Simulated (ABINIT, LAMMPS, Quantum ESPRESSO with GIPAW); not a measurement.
# Melt-quench, DFT and GIPAW on a model amorphous silicon oxynitride, part 2 of 2

LAMMPS, ABINIT and Quantum ESPRESSO with GIPAW; PBE.

So far. Step 3 (Field gradients): The largest coupling is 5.5 MHz, on O19 (bridging Si-O-Si).

## (4) Ground state in pw.x

Level of this step: DFT, PBE, plane-wave PAW (pslibrary 1.0.0 recipes), scalar-relativistic, ground state (Quantum ESPRESSO with GIPAW).

gipaw.x reads the ground state of pw.x, so the SCF is repeated there with files that carry the core reconstruction and a tight threshold. One k-point at (¼, ¼, ¼) stands for the zone, which converges faster than Γ at the same cost.

A patched development version of Quantum ESPRESSO. The PAW files were made with ld1.x from the pslibrary 1.0.0 recipes, with GIPAW reconstruction switched on.

scf.in reads:

```
&control
  calculation = 'scf'
  prefix = 'x'
  outdir = './tmp/'
  pseudo_dir = './'
/
&system
  ibrav = 0
  nat = 29
  ntyp = 3
  ecutwfc = 50
  ecutrho = 340
  nbnd = 79
  nosym = .true.
/
&electrons
  conv_thr = 1.0d-09
  mixing_beta = 0.7
  electron_maxstep = 100
/
ATOMIC_SPECIES
  Si 28.085 Si.pbe-n-kjpaw_psl.1.0.0-gipaw.UPF
  O 15.999 O.pbe-n-kjpaw_psl.1.0.0-gipaw.UPF
  N 14.007 N.pbe-n-kjpaw_psl.1.0.0-gipaw.UPF
CELL_PARAMETERS angstrom
  7.10007375 0.10584329 0.16204270
  0.10535465 6.96330874 0.13279690
  0.16119362 0.13240878 7.02247176
ATOMIC_POSITIONS crystal
  Si 0.80600376 0.13194235 0.20162695
  Si 0.52216086 0.25098025 0.76435995
  Si 0.95262093 0.19999267 0.78701770
  Si 0.09297588 -0.01125036 0.43877661
  Si 0.19949569 0.73100656 0.21526632
  Si 0.95870853 0.61793891 0.90289050
  Si 0.27317428 0.91652931 0.81866143
  Si 0.60902863 0.65050724 0.68696956
  Si 0.79270794 0.70716765 0.28677841
  Si 0.49463035 0.41728769 0.37198034
  Si 0.47681899 0.04772584 0.16025763
  O 0.79912729 0.73669385 0.77527746
  O 0.54212172 0.47216030 0.83415192
  O 0.31964626 0.53382632 0.26820498
  O 0.94604167 0.16420327 0.37472082
  O 0.41589399 0.28601149 0.56019496
  O 0.43087590 0.80454014 0.68006246
  O 0.94925062 0.14795686 0.01482736
  O 0.01712271 0.42667976 0.77892795
  O 0.85735501 0.55870021 0.11254196
  O 0.73919630 0.17324502 0.71563838
  N 0.00540324 0.76982809 0.37075317
  N 0.59135615 0.25720839 0.21481249
  N 0.29270123 0.94743549 0.28823228
  N 0.40544970 0.08888646 0.92443710
  N 0.11044633 0.03640185 0.67637531
  N 0.65232124 0.57843414 0.45309119
  N 0.15272825 0.74999095 0.96981235
  N 0.68749653 0.91453932 0.19596647
K_POINTS crystal
  1
  0.25 0.25 0.25 1
```

Started as:

```bash
mpirun -np 8 pw.x -in scf.in > scf.out
```

Log:

```text
[banner, memory and clock lines left out]
bravais-lattice index     =            0
     lattice parameter (alat)  =      13.4222  a.u.
     unit-cell volume          =    2340.3935 (a.u.)^3
     number of atoms/cell      =           29
     number of atomic types    =            3
     number of electrons       =       144.00
     number of Kohn-Sham states=           79
     kinetic-energy cutoff     =      50.0000  Ry
     charge density cutoff     =     340.0000  Ry
     scf convergence threshold =      1.0E-09
     mixing beta               =       0.7000
     number of iterations used =            8  plain     mixing
     Exchange-correlation= SLA-PW-PBX-PBC
                           (   1   4   3   4   0   0   0)
[...]
Si                4.00    28.08500     Si( 1.00)
     O                 6.00    15.99900     O ( 1.00)
     N                 5.00    14.00700     N ( 1.00)

     No symmetry found
[...]
number of k points=     1
[...]
Dense  grid:   247765 G-vectors     FFT dimensions: (  80,  80,  80)

     Smooth grid:   111779 G-vectors     FFT dimensions: (  64,  60,  60)

     Check: negative core charge=   -0.000004

     Initial potential from superposition of free atoms

     starting charge     143.9938, renormalised to     144.0000
     Starting wfcs are  116 randomized atomic wfcs

     Self-consistent Calculation

     iteration #  1     ecut=    50.00 Ry     beta= 0.70
     Davidson diagonalization with overlap
     ethr =  1.00E-02,  avg # of iterations =  3.0

     total energy              =   -1153.80187230 Ry
     estimated scf accuracy    <       9.14284909 Ry

     iteration #  2     ecut=    50.00 Ry     beta= 0.70
     Davidson diagonalization with overlap
     ethr =  6.35E-03,  avg # of iterations =  3.0

     total energy              =   -1157.63825724 Ry
     estimated scf accuracy    <       3.82166014 Ry

     iteration #  3     ecut=    50.00 Ry     beta= 0.70
     Davidson diagonalization with overlap
     ethr =  2.65E-03,  avg # of iterations =  4.0

     total energy              =   -1158.80122042 Ry
     estimated scf accuracy    <       0.81994566 Ry

     iteration #  4     ecut=    50.00 Ry     beta= 0.70
     Davidson diagonalization with overlap
     ethr =  5.69E-04,  avg # of iterations =  4.0

     total energy              =   -1158.74801068 Ry
     estimated scf accuracy    <       0.37770939 Ry

     iteration #  5     ecut=    50.00 Ry     beta= 0.70
     Davidson diagonalization with overlap
     ethr =  2.62E-04,  avg # of iterations =  5.0

     total energy              =   -1158.87626169 Ry
     estimated scf accuracy    <       0.01815243 Ry

     iteration #  6     ecut=    50.00 Ry     beta= 0.70
     Davidson diagonalization with overlap
     c_bands:  1 eigenvalues not converged
     ethr =  1.26E-05,  avg # of iterations = 20.0

     total energy              =   -1158.89492310 Ry
     estimated scf accuracy    <       0.11154265 Ry

[...]
total energy              =   -1158.91258961 Ry
[...]
iteration # 17     ecut=    50.00 Ry     beta= 0.70
     Davidson diagonalization with overlap
     ethr =  1.64E-11,  avg # of iterations =  8.0

     total energy              =   -1158.91258964 Ry
     estimated scf accuracy    <          6.9E-09 Ry

     iteration # 18     ecut=    50.00 Ry     beta= 0.70
     Davidson diagonalization with overlap
     ethr =  4.81E-12,  avg # of iterations =  2.0

     total energy              =   -1158.91258964 Ry
     estimated scf accuracy    <          5.5E-09 Ry

     iteration # 19     ecut=    50.00 Ry     beta= 0.70
     Davidson diagonalization with overlap
     ethr =  3.81E-12,  avg # of iterations =  4.0

     The highest empty levels of an scf can be off by 1 eV or more

     End of self-consistent calculation
     [one-electron energies left out]

     highest occupied, lowest unoccupied level (ev):     5.0756   10.0967

!    total energy              =   -1158.91258964 Ry
     total all-electron energy =     -8764.576319 Ry
     estimated scf accuracy    <          9.7E-10 Ry

     The total energy is the sum of the following terms:
     one-electron contribution =    -204.80544612 Ry
     hartree contribution      =     188.35429649 Ry
     xc contribution           =    -191.96226612 Ry
     ewald contribution        =    -399.79967228 Ry
     one-center paw contrib.   =    -550.69950161 Ry

     convergence has been achieved in  19 iterations
[...]
```

The job ended after 86 s (8 MPI ranks of Arm Neoverse N1, shared host; peak memory 1.5 GiB).

## (5) GIPAW: job nmr

Linear response to a magnetic field of long wavelength gives the induced current, and from it the shielding tensor of every atom at once.

nmr.in reads:

```
&inputgipaw
  job = 'nmr'
  prefix = 'x'
  tmp_dir = './tmp/'
  restart_mode = 'from_scratch'
  verbosity = 'low'
  q_gipaw = 0.01
  spline_ps = .true.
  conv_threshold = 1.0d-12
  use_nmr_macroscopic_shape = .false.
  pawproj(1) = .true.
  pawproj(2) = .true.
  pawproj(3) = .true.
/
```

Started as:

```bash
mpirun -np 8 gipaw.x -in nmr.in > nmr.out
```

Log:

```text
[banner, memory and clock lines left out]
[a note of our patched build left out]

     Parallelizing q-star over 1 images

     IMPORTANT: XC functional enforced from input :
     Exchange-correlation= PBE
                           (   1   4   3   4   0   0   0)
     Any further DFT definition will be discarded
     Please, verify this is what you really want

     Check: negative core charge=   -0.000004
[...]
alpha_pv=     39.9810 eV

     spline_ps is .false., expect some extrapolation errors

     q-space interpolation up to    60.00 Rydberg

     GIPAW job: nmr
     NMR macroscopic correction: no
[...]
Computing the magnetic susceptibility     isolve=0    ethr=  0.1000E-11
     Starting from scratch
     k-point #    1 of     1      pool #  1    cpu time:       3.9

     End of magnetic susceptibility calculation

     f-sum rule (1st term):
          -138.7857          0.3513          0.1781
             0.3387       -138.6723          0.3344
             0.1726          0.3392       -138.5439

     f-sum rule (2nd term):
            -2.7338         -0.0069          0.0058
            -0.0075         -2.7529          0.0044
             0.0061          0.0046         -2.7420

     f-sum rule (should be  -141.3881):
          -141.5195          0.3443          0.1839
             0.3312       -141.4252          0.3388
             0.1787          0.3438       -141.2859

[... susceptibilities left out ...]
     Contributions to the NMR chemical shifts: -------------------------------

     Macroscopic shape contribution in ppm:                    0.00
             0.0000          0.0000          0.0000
             0.0000          0.0000          0.0000
             0.0000          0.0000          0.0000

     Core contribution in ppm:

     Atom  1  Si  pos: (  0.812237  0.145122  0.220204)  core sigma:         837.79
     Atom  2  Si  pos: (  0.543037  0.268085  0.772330)  core sigma:         837.79
     Atom  3  Si  pos: (  0.973095  0.224935  0.803599)  core sigma:         837.79
     Atom  4  Si  pos: (  0.102732 -0.001464  0.435731)  core sigma:         837.79
     Atom  5  Si  pos: (  0.215150  0.723645  0.231053)  core sigma:         837.79
[...]
Atom 11  Si  pos: (  0.480987  0.056882  0.170218)  core sigma:         837.79
     Atom 12  O   pos: (  0.827353  0.748596  0.798524)  core sigma:         271.07
     Atom 13  O   pos: (  0.567855  0.486522  0.845924)  core sigma:         271.07
     Atom 14  O   pos: (  0.333533  0.533112  0.282448)  core sigma:         271.07
     Atom 15  O   pos: (  0.956630  0.182064  0.395141)  core sigma:         271.07
     Atom 16  O   pos: (  0.432695  0.297039  0.568702)  core sigma:         271.07
[...]
Atom 21  O   pos: (  0.757733  0.194201  0.727657)  core sigma:         271.07
     Atom 22  N   pos: (  0.025234  0.761711  0.381081)  core sigma:         235.78
     Atom 23  N   pos: (  0.599827  0.264977  0.230686)  core sigma:         235.78
     Atom 24  N   pos: (  0.313187  0.938575  0.309368)  core sigma:         235.78
     Atom 25  N   pos: (  0.427597  0.110417  0.924906)  core sigma:         235.78
     Atom 26  N   pos: (  0.126295  0.049942  0.671935)  core sigma:         235.78
     Atom 27  N   pos: (  0.670942  0.585249  0.473670)  core sigma:         235.78
     Atom 28  N   pos: (  0.185806  0.755626  0.976363)  core sigma:         235.78
     Atom 29  N   pos: (  0.705254  0.910488  0.226536)  core sigma:         235.78

     Bare contribution in ppm:

     Atom  1  Si  pos: (  0.812237  0.145122  0.220204)  bare sigma:         -28.57
[...]
Atom  2  Si  pos: (  0.543037  0.268085  0.772330)  bare sigma:         -28.86
[...]
Atom  3  Si  pos: (  0.973095  0.224935  0.803599)  bare sigma:         -28.23
[...]
Atom  4  Si  pos: (  0.102732 -0.001464  0.435731)  bare sigma:         -29.34
[...]
Atom  5  Si  pos: (  0.215150  0.723645  0.231053)  Total sigma:         396.64
[...]
Si      5    anisotropy:     59.90    eta:    0.8603
[...]
Atom  6  Si  pos: (  0.988009  0.636929  0.926116)  Total sigma:         395.74
[...]
Si      6    anisotropy:    -51.61    eta:    0.0897
[...]
Atom  7  Si  pos: (  0.305247  0.917873  0.832781)  Total sigma:         383.73
[...]
Si      7    anisotropy:     41.24    eta:    0.4399
[...]
Atom  8  Si  pos: (  0.634042  0.659622  0.705266)  Total sigma:         408.88
[...]
Si      8    anisotropy:    -20.94    eta:    0.2306
[...]
Atom  9  Si  pos: (  0.809411  0.710447  0.314845)  Total sigma:         386.48
[...]
Si      9    anisotropy:    -40.94    eta:    0.7762
[...]
Atom 10  Si  pos: (  0.509078  0.423403  0.386865)  Total sigma:         396.77
[...]
Si     10    anisotropy:     31.24    eta:    0.4661
[...]
Atom 11  Si  pos: (  0.480987  0.056882  0.170218)  Total sigma:         381.65
[...]
Si     11    anisotropy:     47.36    eta:    0.6876
[...]
Atom 12  O   pos: (  0.827353  0.748596  0.798524)  Total sigma:         168.35
[...]
O      12    anisotropy:     64.49    eta:    0.2675
[...]
Atom 13  O   pos: (  0.567855  0.486522  0.845924)  Total sigma:         160.12
[...]
O      13    anisotropy:    -52.63    eta:    0.9700
[...]
Atom 14  O   pos: (  0.333533  0.533112  0.282448)  Total sigma:         166.60
[...]
O      14    anisotropy:     67.96    eta:    0.5450
[...]
Atom 15  O   pos: (  0.956630  0.182064  0.395141)  Total sigma:         176.96
[...]
O      15    anisotropy:    -72.29    eta:    0.9863
[...]
Atom 16  O   pos: (  0.432695  0.297039  0.568702)  Total sigma:         150.76
[...]
O      16    anisotropy:     50.99    eta:    0.2823
[...]
Atom 17  O   pos: (  0.458083  0.807848  0.697252)  Total sigma:         145.93
[...]
O      17    anisotropy:     65.65    eta:    0.6507
[...]
Atom 18  O   pos: (  0.951429  0.159475  0.039083)  Total sigma:         157.80
[...]
O      18    anisotropy:     66.98    eta:    0.9476
[...]
Atom 19  O   pos: (  0.041123  0.433081  0.778496)  Total sigma:         178.62
[...]
O      19    anisotropy:     66.29    eta:    0.1945
[...]
Atom 20  O   pos: (  0.867878  0.562609  0.141276)  Total sigma:         146.96
[...]
O      20    anisotropy:    -36.34    eta:    0.7364
[...]
Atom 21  O   pos: (  0.757733  0.194201  0.727657)  Total sigma:         168.08
[...]
O      21    anisotropy:     70.20    eta:    0.3132
[...]
Atom 22  N   pos: (  0.025234  0.761711  0.381081)  Total sigma:         140.21
[...]
N      22    anisotropy:     57.06    eta:    0.6560
[...]
Atom 23  N   pos: (  0.599827  0.264977  0.230686)  Total sigma:         139.69
[...]
N      23    anisotropy:     57.36    eta:    0.4031
[...]
Atom 24  N   pos: (  0.313187  0.938575  0.309368)  Total sigma:         128.95
[...]
N      24    anisotropy:     41.12    eta:    0.8938
[...]
Atom 25  N   pos: (  0.427597  0.110417  0.924906)  Total sigma:         134.71
[...]
N      25    anisotropy:    -36.86    eta:    0.9487
[...]
Atom 26  N   pos: (  0.126295  0.049942  0.671935)  Total sigma:         156.36
[...]
N      26    anisotropy:    -27.78    eta:    0.7259
[...]
Atom 27  N   pos: (  0.670942  0.585249  0.473670)  Total sigma:         159.62
[...]
N      27    anisotropy:     19.08    eta:    0.4812
[...]
Atom 28  N   pos: (  0.185806  0.755626  0.976363)  Total sigma:         150.73
[...]
N      28    anisotropy:     41.48    eta:    0.7934
[...]
Atom 29  N   pos: (  0.705254  0.910488  0.226536)  Total sigma:         104.58
[...]
N      29    anisotropy:     58.38    eta:    0.1199
[...]
```

Run time: 5.7 min. Hardware: 8 MPI ranks; peak memory 1.6 GiB; 45 min of CPU time.

This build of gipaw.x prints that it isn't audited and that its numbers are no references by themselves.

The f-sum rule, a check on cutoff and mesh, is missed by at most 0.13 electrons on its diagonal, or 0.005 an atom. Its off-diagonal terms don't vanish on a single k-point.

## (6) Sites, surroundings and shifts

A spectrum shows classes of sites and no single atoms, so each atom is labelled by its neighbours.

To turn shieldings into shifts, lines fitted to measured solids are used. 17O: δ = (262.7 − σ) / 1.179, zero at liquid water, fitted to 6 measured sites in Al2O3, Li2SO4·H2O, MgO and SiO2, with a scatter of 5.2 ppm (standard error over the points kept). Those crystals were relaxed in atoms and cell by pw.x. The σ that goes into the line is σ_iso plus the shape term of a spherical sample, 8.6 ppm here.

The shieldings hold no macroscopic shape term. Neighbours count within bond cut-offs, each next neighbour once, also across a shared edge; Qn counts bridges to any network cation, and angles are those at anions between two network cations; modifiers count anions within a fixed reach (Li 2.6, Na and Ca 3.0, Sr 3.2, Ba 3.4, K 3.45 Å to O), and bonds to H stay out of an anion's mean; (×n) marks like atoms. Qn is a tetrahedron with n bridging anions; a number in brackets is a coordination number. C_Q is for 17O and 14N.

| atom | surroundings | further | mean bond (Å) | bridge angle (°) | σ_iso (ppm) | span (ppm) | δ_iso (ppm) | C_Q (MHz) | η_Q |
| --- | --- | --- | --- | --- | --- | --- | --- | --- | --- |
| Si1 | SiN2O2 | next 5 Si (an anion bridges three) (a shared edge) | 1.687 | 130 | 397.3 | 58.7 | - | - | - |
| Si2 | SiNO3 | next 5 Si (an anion bridges three) | 1.677 | 129 | 390.0 | 70.5 | - | - | - |
| Si3 | SiNO3 | next 5 Si (an anion bridges three) | 1.668 | 139 | 412.5 | 53.2 | - | - | - |
| Si4 | SiN3O | next 6 Si (an anion bridges three) (a shared edge) | 1.720 | 119 | 387.9 | 68.5 | - | - | - |
| Si5 | SiN3O | next 6 Si (an anion bridges three) (a shared edge) | 1.728 | 152 | 396.6 | 77.1 | - | - | - |
| Si6 | SiNO3 | next 5 Si (an anion bridges three) | 1.684 | 130 | 395.7 | 53.2 | - | - | - |
| Si7 | SiN3O | next 7 Si (an anion bridges three) | 1.724 | 142 | 383.7 | 47.3 | - | - | - |
| Si8 | SiNO3 | next 5 Si (an anion bridges three) | 1.671 | 131 | 408.9 | 22.6 | - | - | - |
| Si9 | SiN3O | next 7 Si (an anion bridges three) | 1.714 | 127 | 386.5 | 51.5 | - | - | - |
| Si10 | SiN2O2 | next 6 Si (an anion bridges three) | 1.689 | 139 | 396.8 | 36.1 | - | - | - |
| Si11 | SiN4 | next 7 Si (an anion bridges three) (a shared edge) | 1.746 | - | 381.7 | 58.2 | - | - | - |
| O12 | bridging Si-O-Si | - | 1.655 | 127 | 168.3 | - | 72.7 | -5.38 | 0.36 |
| O13 | bridging Si-O-Si | - | 1.650 | 123 | 160.1 | - | 79.7 | -4.71 | 0.55 |
| O14 | bridging Si-O-Si | - | 1.641 | 152 | 166.6 | - | 74.2 | -5.47 | 0.23 |
| O15 | bridging Si-O-Si | - | 1.639 | 119 | 177.0 | - | 65.4 | -4.00 | 0.79 |
| O16 | bridging Si-O-Si | - | 1.661 | 126 | 150.8 | - | 87.6 | -5.15 | 0.42 |
| O17 | bridging Si-O-Si | - | 1.642 | 142 | 145.9 | - | 91.7 | -5.07 | 0.19 |
| O18 | bridging Si-O-Si | - | 1.626 | 142 | 157.8 | - | 81.6 | -4.88 | 0.50 |
| O19 | bridging Si-O-Si | - | 1.654 | 135 | 178.6 | - | 64.0 | -5.49 | 0.34 |
| O20 | bridging Si-O-Si | - | 1.662 | 127 | 147.0 | - | 90.8 | -4.71 | 0.38 |
| O21 | bridging Si-O-Si | - | 1.640 | 140 | 168.1 | - | 72.9 | -5.29 | 0.28 |
| N22 | N on 3 (SiSiSi) | - | 1.739 | - | 140.2 | - | - | -1.65 | 0.22 |
| N23 | N on 3 (SiSiSi) | - | 1.732 | - | 139.7 | - | - | -2.14 | 0.18 |
| N24 | N on 3 (SiSiSi) | - | 1.742 | - | 129.0 | - | - | -2.24 | 0.27 |
| N25 | N on 3 (SiSiSi) | - | 1.760 | - | 134.7 | - | - | -2.25 | 0.40 |
| N26 | N on 3 (SiSiSi) | - | 1.738 | - | 156.4 | - | - | -2.30 | 0.31 |
| N27 | N on 3 (SiSiSi) | - | 1.742 | - | 159.6 | - | - | -2.29 | 0.14 |
| N28 | N on 3 (SiSiSi) | - | 1.766 | - | 150.7 | - | - | -2.52 | 0.19 |
| N29 | N on 3 (SiSiSi) | - | 1.746 | - | 104.6 | - | - | -1.85 | 0.21 |

Gathered by surroundings (P_Q = |C_Q| (1 + η²/3)^½):

| nucleus | surroundings | atoms | scale | mean (ppm) | range (ppm) | mean P_Q (MHz) |
| --- | --- | --- | --- | --- | --- | --- |
| 29Si | SiN4 | 1 | σ_iso | 381.7 | - | - |
| 29Si | SiN3O | 4 | σ_iso | 388.7 | 383.7 to 396.6 | - |
| 29Si | SiN2O2 | 2 | σ_iso | 397.0 | 396.8 to 397.3 | - |
| 29Si | SiNO3 | 4 | σ_iso | 401.8 | 390.0 to 412.5 | - |
| 17O | bridging Si-O-Si | 10 | δ_iso | 78.1 | 64.0 to 91.7 | 5.16 |
| 15N | N on 3 (SiSiSi) | 8 | σ_iso | 139.4 | 104.6 to 159.6 | - |

Simulated spectrum: 17O fast MAS, 7.05 T (40.7 MHz), central transition to second order, lines broadened by 8 ppm; rigid lattice, with dipolar and J couplings and satellite transitions left out.

δ (ppm), intensity and a bar:
```
      124       0.00 
      113       0.00 
      102       0.00 
       91       0.01 
       80       0.05 ##
       69       0.27 ########
       58       0.43 #############
       47       0.67 ####################
       36       0.78 #######################
       25       0.83 #########################
       15       0.99 ##############################
       13       1.00 ##############################
        4       0.96 #############################
       -7       0.92 ############################
      -18       0.92 ############################
      -29       0.81 ########################
      -40       0.79 ########################
      -51       0.69 #####################
      -62       0.58 #################
      -73       0.56 #################
      -84       0.49 ###############
      -95       0.37 ###########
     -106       0.25 ########
     -116       0.17 #####
     -127       0.12 ####
     -138       0.08 ###
     -149       0.05 ##
     -160       0.04 #
     -171       0.04 #
     -182       0.03 #
     -193       0.02 #
     -204       0.01 
     -215       0.00 
     -226       0.00 
     -237       0.00 
     -248       0.00 
     -258       0.00
```

Well-separated maxima, weaker and overlapping ones left out (ppm: height): 13: 1.00.

## (7) Outcome

```yaml
non_bridging_anions_per_network_cation: 0.00
29si_sin4: 1 atom, mean σ_iso 381.7 ppm
29si_sin3o: 4 atoms, mean σ_iso 388.7 ppm
29si_sin2o2: 2 atoms, mean σ_iso 397.0 ppm
29si_sino3: 4 atoms, mean σ_iso 401.8 ppm
17o_bridging_si_o_si: 10 atoms, mean δ_iso 78.1 ppm, mean P_Q 5.16 MHz
15n_n_on_3_sisisi: 8 atoms, mean σ_iso 139.4 ppm
```

What this shows: The 29 atoms fall into 6 classes of surroundings; 29Si covers σ_iso 381.7 to 412.5 ppm over SiN4, SiN3O, SiN2O2 and SiNO3. The cell shrank by 0.8 % in volume. The shares of structural units belong to this one small cell, cooled at 10 K/ps, and are not those of a real glass. In tests on quartz and corundum these datasets gave field gradients at O and Al 7 to 9 % below those of a second PAW code. The response used a single k-point, (¼, ¼, ¼). In tests on three oxide cells of about 25 atoms that left errors of 1 to 3.5 ppm on Si and Al, under 1 ppm on B, Li and H and 5 to 12 ppm on O (r.m.s., against a shifted 2×2×2 mesh); other nuclei were not tested. Spans missed by up to 10 ppm on Si and Al and by tens of ppm on O, so none are given for anions.

[Banner, clock, file and message-heading lines were taken out of the pw.x and gipaw.x logs.]

[Logs are printed without paths, hosts, clocks, repeated set-up lines and the standing remarks that a program may print on its own settings, such as how far it seeks lower states.]

[Hosts, paths, dates, database ids (printed as entryN), source tags and the programs' standing remarks are cut or masked in the printed files.]

[Where a shifted k mesh is named, it is that of the shielding runs; field gradients and relaxations by the unnamed code can have run on the unshifted mesh.]

[This study's Quantum ESPRESSO runs used a patched development version (8.0dev).]
